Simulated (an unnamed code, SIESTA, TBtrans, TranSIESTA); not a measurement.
**2 layers of graphene between Cu(111) leads, 3.35 Å off each face (relaxed at zero bias, lead layers held): electron transport**

A study of how the conductance of 2 layers of graphene between Cu(111) leads, 3.35 Å off each face (relaxed at zero bias, lead layers held) changes with the level of theory. The current runs along the third cell vector; the first and last atoms are layers of the leads.

Main program and level: SIESTA 5.4.2, the unnamed code, TranSIESTA 5.4.2 and TBtrans 5.4.2; PBE, numerical atomic orbitals (DZP), PseudoDojo norm-conserving files converted to PSML; other levels are named step by step, in the first sound run; inputs show where later runs differ.

This is a report of a sequence of runs, with most program output left out.

In doubt: a PseudoDojo file used here is known to give poor structures and forces (steps 2, 4, 5), which bears on pressures, cells, forces and phonons.

### 1. The structure

The cell holds 18 atoms: 14 Cu and 4 C. Its edges and angles: a = 2.574 Å, b = 2.574 Å, c = 37.350 Å, α = 90.0°, β = 90.0°, γ = 60.0°. Regions: left electrode layer, 3 atoms (3 Cu); scattering region, 12 atoms (8 Cu and 4 C); right electrode layer, 3 atoms (3 Cu). The structure's axis is c.

### 2. Relaxing the channel

The cell was put together by a script, and a conductance hangs on how the channel binds, so the channel relaxes first, in a cell of fixed length. The input lists the atoms that are held; the electrode layers are among them, since they must match the electrode run.

File RELAX.fdf:

```
SystemLabel RELAX
NumberOfAtoms 18
NumberOfSpecies 2
%block ChemicalSpeciesLabel
  1 29 Cu
  2 6 C
%endblock ChemicalSpeciesLabel
LatticeConstant 1.0 Ang
%block LatticeVectors
  2.573869 0.000000 0.000000
  1.286934 2.229036 0.000000
  0.000000 0.000000 37.350215
%endblock LatticeVectors
AtomicCoordinatesFormat Ang
%block AtomicCoordinatesAndAtomicSpecies
  0.000000 0.000000 1.050777 1
  1.286934 0.743012 3.152332 1
  2.573869 1.486024 5.253887 1
  0.000000 0.000000 7.355442 1
  1.286934 0.743012 9.456997 1
  2.573869 1.486024 11.558552 1
  2.573869 1.486024 14.908552 2
  0.000000 0.000000 14.908552 2
  1.286934 0.743012 18.238552 2
  2.573869 1.486024 18.238552 2
  1.286934 0.743012 21.588552 1
  2.573869 1.486024 23.690107 1
  0.000000 0.000000 25.791662 1
  1.286934 0.743012 27.893217 1
  2.573869 1.486024 29.994772 1
  0.000000 0.000000 32.096327 1
  1.286934 0.743012 34.197882 1
  2.573869 1.486024 36.299437 1
%endblock AtomicCoordinatesAndAtomicSpecies
XC.Functional GGA
XC.Authors PBE
PAO.BasisSize DZP
PAO.EnergyShift 0.01 Ry
PAO.SplitNorm 0.15
Mesh.Cutoff 300 Ry
ElectronicTemperature 800 K
Spin non-polarized
MaxSCFIterations 70
SCF.MustConverge true
SCF.DM.Tolerance 0.0002
SCF.H.Tolerance 0.002 eV
SCF.Mixer.Method Pulay
SCF.Mixer.Weight 0.05
SCF.Mixer.History 10
WriteMullikenPop 1
%block kgrid.MonkhorstPack
  10 0 0 0.0
  0 10 0 0.0
  0 0 2 0.0
%endblock kgrid.MonkhorstPack
Diag.ParallelOverK true
MD.TypeOfRun Broyden
MD.Steps 40
MD.MaxForceTol 0.05 eV/Ang
MD.MaxDispl 0.15 Ang
Geometry.Must.Converge false
WriteForces true
WriteMDXmol true
%block Geometry.Constraints
  atom [1 -- 3]
  atom [16 -- 18]
%endblock Geometry.Constraints
```

The run is started by

```
OMP_NUM_THREADS=1 mpirun -n 8 siesta RELAX.fdf > relax.out
```

Relaxation path:

```csv
step,energy less that of the first step (eV)
1,0.0000
2,-0.0014
3,-0.0041
4,-0.0168
5,-0.0173
6,-0.0166
7,-0.0232
8,-0.0233
9,-0.0265
10,-0.0280
11,-0.0306
```

The atoms that moved most (Å):

```csv
atom,dx,dy,dz,length
C8,0.000,0.000,-0.082,0.082
C7,0.000,0.000,-0.079,0.079
Cu11,-0.002,-0.001,0.078,0.078
Cu6,-0.001,-0.001,-0.075,0.075
C10,0.000,0.000,0.074,0.074
C9,0.000,0.000,0.074,0.074
Cu5,0.000,0.000,-0.027,0.027
Cu12,0.000,0.000,0.024,0.024
```

Numbers from this step:

```yaml
free_energy: -72869.8405 eV
fermi_energy: -1.649 eV
orbitals: 318
largest_force_component_on_a_free_atom: 0.04921 eV/Å
geometry_steps: 12
```

The path lists 11 of the run's 12 geometries; the energy of the last one is missing from the table. From the first geometry to the last the energy changes by -0.0318 eV.

### 3. The same cell by plane waves

This step: PBE, plane waves with PAW; transmission by layers (unnamed code).

Plane waves have no basis tied to the atoms, so this run checks the orbital bases from outside. It uses PAW potentials and a periodic cell whose end atoms stand for the leads. Level: PBE, plane waves with PAW; transmission by layers.

File input.yaml:

```yaml
crystal:
  lattice:
    - [2.5738686835, 0.0, 0.0]
    - [1.2869343418, 2.2290356659, 0.0]
    - [0.0, 0.0, 37.3502147381]
  atoms:
    - { symbol: Cu, position: [0.0, 0.0, 0.0281330913] }
    - { symbol: Cu, position: [0.3333331756, 0.3333333833, 0.0843993006] }
    - { symbol: Cu, position: [0.6666667398, 0.6666667668, 0.1406655099] }
    - { symbol: Cu, position: [-1.37813e-05, -1.0201e-06, 0.1970618715] }
    - { symbol: Cu, position: [0.3333136977, 0.3333084858, 0.2524694268] }
    - { symbol: Cu, position: [0.6663375919, 0.6663396358, 0.3074502747] }
    - { symbol: C, position: [0.6666638398, 0.6666578405, 0.3970473243] }
    - { symbol: C, position: [-3.3844e-06, -9.5678e-06, 0.39697115] }
    - { symbol: C, position: [0.3333372166, 0.3333376506, 0.4902848179] }
    - { symbol: C, position: [0.6666706284, 0.6666713985, 0.4903055377] }
    - { symbol: Cu, position: [0.3329256788, 0.3329216898, 0.5800962406] }
    - { symbol: Cu, position: [0.6667658891, 0.6667598559, 0.6349117988] }
    - { symbol: Cu, position: [0.000483341, 0.0004774078, 0.6901659424] }
    - { symbol: Cu, position: [0.3333941274, 0.3337379189, 0.7462473027] }
    - { symbol: Cu, position: [0.6666702599, 0.6666643045, 0.8028107041] }
    - { symbol: Cu, position: [0.0, 0.0, 0.8593344705] }
    - { symbol: Cu, position: [0.3333331756, 0.3333333833, 0.9156006798] }
    - { symbol: Cu, position: [0.6666667398, 0.6666667668, 0.9718668892] }
kpoints:
  mp_grid: { grid: [10, 10, 1] }
hamiltonian:
  xc: pbe
scf:
  occupations: { method: fermi_dirac, width: 0.05 }
output:
  transmission: { leads: [[0, 3]], e_range: [-1.0, 1.0], de: 0.04, kmesh: [20, 20] }
  write_potential: true
  write_density: true
  volumetric_format: npy
```

The run is started by

```
dft run input.yaml --threads 8 --pin off --max-ram 16384MiB --backend cpu --events-out ev --progress --plain --runs-dir out
```

Run time: 2.3 min. Hardware: 8 threads; peak memory 2.5 GiB; 16 min of CPU time.

Numbers from this step:

| Item | Value |
| --- | --- |
| free energy | -93754.6951 eV |
| transmission at the Fermi level | 7.95e-4 |

One spin. The transmission by energy, zero at the Fermi level:

| energy (eV) | transmission |
| --- | --- |
| -1.000 | 6.1e-4 |
| -0.920 | 6.3e-4 |
| -0.880 | 6.3e-4 |
| -0.800 | 6.4e-4 |
| -0.720 | 6.4e-4 |
| -0.640 | 7.1e-4 |
| -0.600 | 6.6e-4 |
| -0.520 | 6.6e-4 |
| -0.440 | 6.9e-4 |
| -0.360 | 7.1e-4 |
| -0.320 | 7.4e-4 |
| -0.240 | 7.3e-4 |
| -0.160 | 7.8e-4 |
| -0.120 | 7.8e-4 |
| -0.040 | 7.8e-4 |
| 0.000 | 8.0e-4 |
| 0.040 | 8.1e-4 |
| 0.120 | 8.2e-4 |
| 0.160 | 8.5e-4 |
| 0.240 | 9.4e-4 |
| 0.320 | 0.00109 |
| 0.360 | 0.00117 |
| 0.440 | 0.00153 |
| 0.520 | 0.00237 |
| 0.600 | 0.00512 |
| 0.640 | 0.00955 |
| 0.720 | 0.0476 |
| 0.800 | 0.0754 |
| 0.880 | 0.0876 |
| 0.920 | 0.0832 |
| 1.000 | 0.0544 |

One spin. Open channels of the lead against energy, zero at the Fermi level:

energy (eV), open channels of the lead and a bar from the least value:
```
   -1.000      0.618 
   -0.920      0.652 ####
   -0.800      0.682 #######
   -0.720      0.713 ###########
   -0.600      0.713 ###########
   -0.520      0.698 #########
   -0.440      0.728 #############
   -0.320      0.757 ################
   -0.240      0.772 ##################
   -0.160      0.802 #####################
   -0.040      0.802 #####################
    0.000      0.802 #####################
    0.040      0.802 #####################
    0.160      0.787 ####################
    0.240      0.787 ####################
    0.320      0.787 ####################
    0.440      0.818 #######################
    0.520      0.877 ##############################
    0.600      0.877 ##############################
    0.720      0.848 ###########################
    0.800      0.848 ###########################
    0.920      0.833 #########################
    1.000      0.802 #####################
```

The transmission at the Fermi level is 8.0e-4.

### 4. One principal layer of the lead

This step: PBE, numerical atomic orbitals (DZP), PseudoDojo norm-conserving files converted to PSML; periodic bulk run (SIESTA 5.4.2).

System of this step: principal layer of the lead. It takes space group Fm-3m (No. 225, cubic). Conventional cell: a = 3.640 Å, b = 3.640 Å, c = 3.640 Å, α = 90.00°, β = 90.00°, γ = 90.00°. Cu has 12 Cu at 2.57 Å nearest.

The half-infinite leads enter through self-energies, which come from the Hamiltonian of one bulk principal layer. This run also gives the lead's Fermi level, to which the junction is matched.

File ELEC.fdf:

```
SystemLabel ELEC
NumberOfAtoms 3
NumberOfSpecies 2
%block ChemicalSpeciesLabel
  1 29 Cu
  2 6 C
%endblock ChemicalSpeciesLabel
LatticeConstant 1.0 Ang
%block LatticeVectors
  2.573869 0.000000 0.000000
  1.286934 2.229036 0.000000
  0.000000 0.000000 6.304665
%endblock LatticeVectors
AtomicCoordinatesFormat Ang
%block AtomicCoordinatesAndAtomicSpecies
  0.000000 0.000000 1.050777 1
  1.286934 0.743012 3.152332 1
  2.573869 1.486024 5.253887 1
%endblock AtomicCoordinatesAndAtomicSpecies
XC.Functional GGA
XC.Authors PBE
PAO.BasisSize DZP
PAO.EnergyShift 0.01 Ry
PAO.SplitNorm 0.15
Mesh.Cutoff 300 Ry
ElectronicTemperature 300 K
Spin non-polarized
MaxSCFIterations 200
SCF.MustConverge true
SCF.DM.Tolerance 0.0001
SCF.H.Tolerance 0.001 eV
SCF.Mixer.Method Pulay
SCF.Mixer.Weight 0.05
SCF.Mixer.History 10
WriteMullikenPop 1
%block kgrid.MonkhorstPack
  10 0 0 0.0
  0 10 0 0.0
  0 0 16 0.0
%endblock kgrid.MonkhorstPack
Diag.ParallelOverK true
TS.HS.Save true
TS.DE.Save true
```

The run is started by

```
OMP_NUM_THREADS=1 mpirun -n 8 siesta ELEC.fdf > dzp.lead.out
```

Numbers from this step:

| Quantity | Value |
| --- | --- |
| free energy | -15474.9949 eV |
| Fermi energy | -1.013 eV |
| orbitals | 57 |
| largest coupling past the next principal layer | 0 eV |

SIESTA lists orbital radii in bohr. The longest on the lead's atoms, 6.29 bohr, is 3.33 Å, so two such orbitals overlap up to 6.66 Å; the nearest atoms of layers two apart are 8.54 Å apart. The projectors of the pseudopotentials let the Hamiltonian reach a little farther than the overlap.

A principal layer may touch only the next one. The stored Hamiltonian has no element past the next layer.

### 5. Self-consistent junction, 0 V, case PBE, DZP

This step: PBE, numerical atomic orbitals (DZP), PseudoDojo norm-conserving files converted to PSML; open system by non-equilibrium Green functions (TranSIESTA 5.4.2).

System of this step: 2 layers of graphene between Cu(111) leads, 3.35 Å off each face as built, then relaxed. The cell holds 18 atoms: 14 Cu and 4 C. Its edges and angles: a = 2.574 Å, b = 2.574 Å, c = 37.350 Å, α = 90.0°, β = 90.0°, γ = 60.0°. Regions: left electrode layer, 3 atoms (3 Cu); scattering region, 12 atoms (8 Cu and 4 C); right electrode layer, 3 atoms (3 Cu). The structure's axis is c.

Now the junction itself. A periodic cycle gives a start, then the density is found from Green functions with open boundaries, summed on a complex contour that starts below the deepest valence shell.

File DEV.fdf:

```
SystemLabel DEV
NumberOfAtoms 18
NumberOfSpecies 2
%block ChemicalSpeciesLabel
  1 29 Cu
  2 6 C
%endblock ChemicalSpeciesLabel
LatticeConstant 1.0 Ang
%block LatticeVectors
  2.573869 0.000000 0.000000
  1.286934 2.229036 0.000000
  0.000000 0.000000 37.350215
%endblock LatticeVectors
AtomicCoordinatesFormat Ang
%block AtomicCoordinatesAndAtomicSpecies
  0.000000 0.000000 1.050777 1
  1.286934 0.743012 3.152332 1
  2.573869 1.486024 5.253887 1
  -0.000037 -0.000002 7.360303 1
  1.286852 0.742957 9.429787 1
  2.572601 1.485295 11.483334 1
  2.573850 1.486004 14.829803 2
  -0.000021 -0.000021 14.826958 2
  1.286950 0.743022 18.312243 2
  2.573885 1.486034 18.313017 2
  1.285355 0.742094 21.666719 1
  2.574244 1.486231 23.714092 1
  0.001858 0.001064 25.777846 1
  1.287611 0.743914 27.872497 1
  2.573875 1.486019 29.985152 1
  0.000000 0.000000 32.096327 1
  1.286934 0.743012 34.197882 1
  2.573869 1.486024 36.299437 1
%endblock AtomicCoordinatesAndAtomicSpecies
XC.Functional GGA
XC.Authors PBE
PAO.BasisSize DZP
PAO.EnergyShift 0.01 Ry
PAO.SplitNorm 0.15
Mesh.Cutoff 300 Ry
ElectronicTemperature 300 K
Spin non-polarized
MaxSCFIterations 200
SCF.MustConverge true
SCF.DM.Tolerance 0.002
SCF.H.Tolerance 0.03 eV
TS.SCF.DM.Tolerance 0.0001
TS.SCF.H.Tolerance 2.205e-04 Ry
SCF.Mixer.Method Pulay
SCF.Mixer.Weight 0.05
SCF.Mixer.History 10
WriteMullikenPop 1
%block kgrid.MonkhorstPack
  10 0 0 0.0
  0 10 0 0.0
  0 0 2 0.0
%endblock kgrid.MonkhorstPack
%block TS.Elecs
  Left
  Right
%endblock TS.Elecs
%block TS.Elec.Left
  HS ELEC.TSHS
  DM-init bulk
  chemical-potential Left
  semi-inf-direction -A3
  electrode-position 1
  bulk true
  Eta 0.0001 eV
  Out-of-core true
  tbt.Out-of-core false
%endblock TS.Elec.Left
%block TS.Elec.Right
  HS ELEC.TSHS
  DM-init bulk
  chemical-potential Right
  semi-inf-direction +A3
  electrode-position end -1
  bulk true
  Eta 0.0001 eV
  Out-of-core true
  tbt.Out-of-core false
%endblock TS.Elec.Right
%block TS.ChemPots
  Left
  Right
%endblock TS.ChemPots
%block TS.ChemPot.Left
  mu V/2
  contour.eq
    begin
      C-Left
      T-Left
    end
%endblock TS.ChemPot.Left
%block TS.Contour.C-Left
  part circle
  from -130.0 eV + V/2 to -10 kT + V/2
  points 40
  method g-legendre
%endblock TS.Contour.C-Left
%block TS.Contour.T-Left
  part tail
  from prev to inf
  points 10
  method g-fermi
%endblock TS.Contour.T-Left
%block TS.ChemPot.Right
  mu -V/2
  contour.eq
    begin
      C-Right
      T-Right
    end
%endblock TS.ChemPot.Right
%block TS.Contour.C-Right
  part circle
  from -130.0 eV - V/2 to -10 kT - V/2
  points 40
  method g-legendre
%endblock TS.Contour.C-Right
%block TS.Contour.T-Right
  part tail
  from prev to inf
  points 10
  method g-fermi
%endblock TS.Contour.T-Right
TS.Elecs.Neglect.Principal true
TS.Contours.Eq.Pole 2.5 eV
%block TS.Contours.nEq
  neq
%endblock TS.Contours.nEq
%block TS.Contour.nEq.neq
  part line
  from -|V|/2 - 5 kT to |V|/2 + 5 kT
  delta 0.02 eV
  method mid-rule
%endblock TS.Contour.nEq.neq
Diag.ParallelOverK true
SaveElectrostaticPotential true
DM.UseSaveDM true
SolutionMethod transiesta
TS.Voltage 0 eV
TS.SCF.dQ.Converge false
TS.Contours.nEq.Eta 0.005 eV
```

The run is started by

```
OMP_NUM_THREADS=1 mpirun -n 8 siesta DEV.fdf > dzp.scf0.out
```

This step gave:

```
orbitals                         : 318
excess charge of the open region : -0.00491 e
```

The open region is not held to a fixed charge; it ends 0.0049 electron under neutrality, which is small.

(Continued in part 2 of 3.)

[Logs are printed without paths, hosts, clocks, repeated set-up lines and the standing remarks that a program may print on its own settings, such as how far it seeks lower states.]

[Hosts, paths, dates, database ids (printed as entryN), source tags and the programs' standing remarks are cut or masked in the printed files.]
